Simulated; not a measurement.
# 1T-MgBr2 6 layers, AA: dipole of the cell against applied field, fitted and tested on a withheld row

System: 1T-MgBr2 6 layers, AA, 12 Br and 6 Mg in the cell. Cell as run: a = 3.821, b = 3.821, c = 52.451 Å, angles 90.0, 90.0, 120.0°, 18 atoms. From the study “6-layer 1T-MgBr2 (AA) in a perpendicular field”.

Method: plane-wave DFT, PBE-D3(BJ), built-in PAW; response to a field along the normal, atoms held. The program's warnings: xc potential rough in thin density. Semilocal functionals give gaps that are too small, and excitons are not included. Spin-orbit coupling is left out.

The table, with one value held back:

| applied field (V/Å) | dipole of the cell (e·Å) |
| --- | --- |
| -0.1 | -0.1816 |
| 0 | 0.0000 |
| 0.1 | ? |
| 0.2 | 0.3633 |
| 0.3 | 0.5451 |

Q: Fit the rows given and predict the dipole of the cell at applied field = 0.1 V/Å.

**Law.** In a weak field the induced dipole is proportional to the field, so the points should lie on a straight line whose intercept is the permanent dipole. In symbols, p = c0 + c1 F, with dipole of the cell in e·Å.

**Fit.** Least squares on 4 rows: the means are 0.1 for F and 0.1817 for the value; the sums about the means are Sxx = 0.1 and Sxy = 0.18167. So c1 = Sxy/Sxx = 1.8167 and c0 = 0.1817 − c1 × 0.1 = 3.0000e-5.

| applied field (V/Å) | computed | fit | computed − fit |
| --- | --- | --- | --- |
| -0.1 | -0.1816 | -0.18164 | 0.00004 |
| 0 | 0.0000 | 0.00003 | -0.00003 |
| 0.2 | 0.3633 | 0.36337 | -0.00007 |
| 0.3 | 0.5451 | 0.54504 | 0.00006 |

The slope, 1.82 e Å²/V, is the response of the cell; times 14.40 eV Å it is a polarisability volume α of 26.2 Å³. Over the cell's area of 12.64 Å², 4πα/A = 26 Å, which in a slab model is d (1 − 1/ε).

**Prediction.** At applied field = 0.1 V/Å the law predicts 0.18170 e·Å. The computed value is 0.1816 e·Å, 0.00010 below the prediction (0.1 % of it). The row lies between fitted rows, so this is an interpolation. The miss is 1.9 times the rms residual of the fit, 0.00005.

Measured cost of this study's runs, whether or not they are used above (PBE-D3(BJ), MgBr2, 18 atoms, k-mesh 12×12×1, cutoff 420 eV), all on 4 threads of Arm Neoverse V1, shared host:

| run | runs | wall time |
| --- | --- | --- |
| SCF, bands and DOS | 1 | 1.8 min |
| SCF and bands | 4 | 1.8 to 2 min each |

[Hosts, paths, dates, database ids (printed as entryN), source tags and the programs' standing remarks are cut or masked in the printed files.]

[Maps of the electrostatic potential energy from the program leave out the sawtooth potential of an applied field or a dipole correction, so their vacuum need not be flat; planar profiles and work functions include it.]
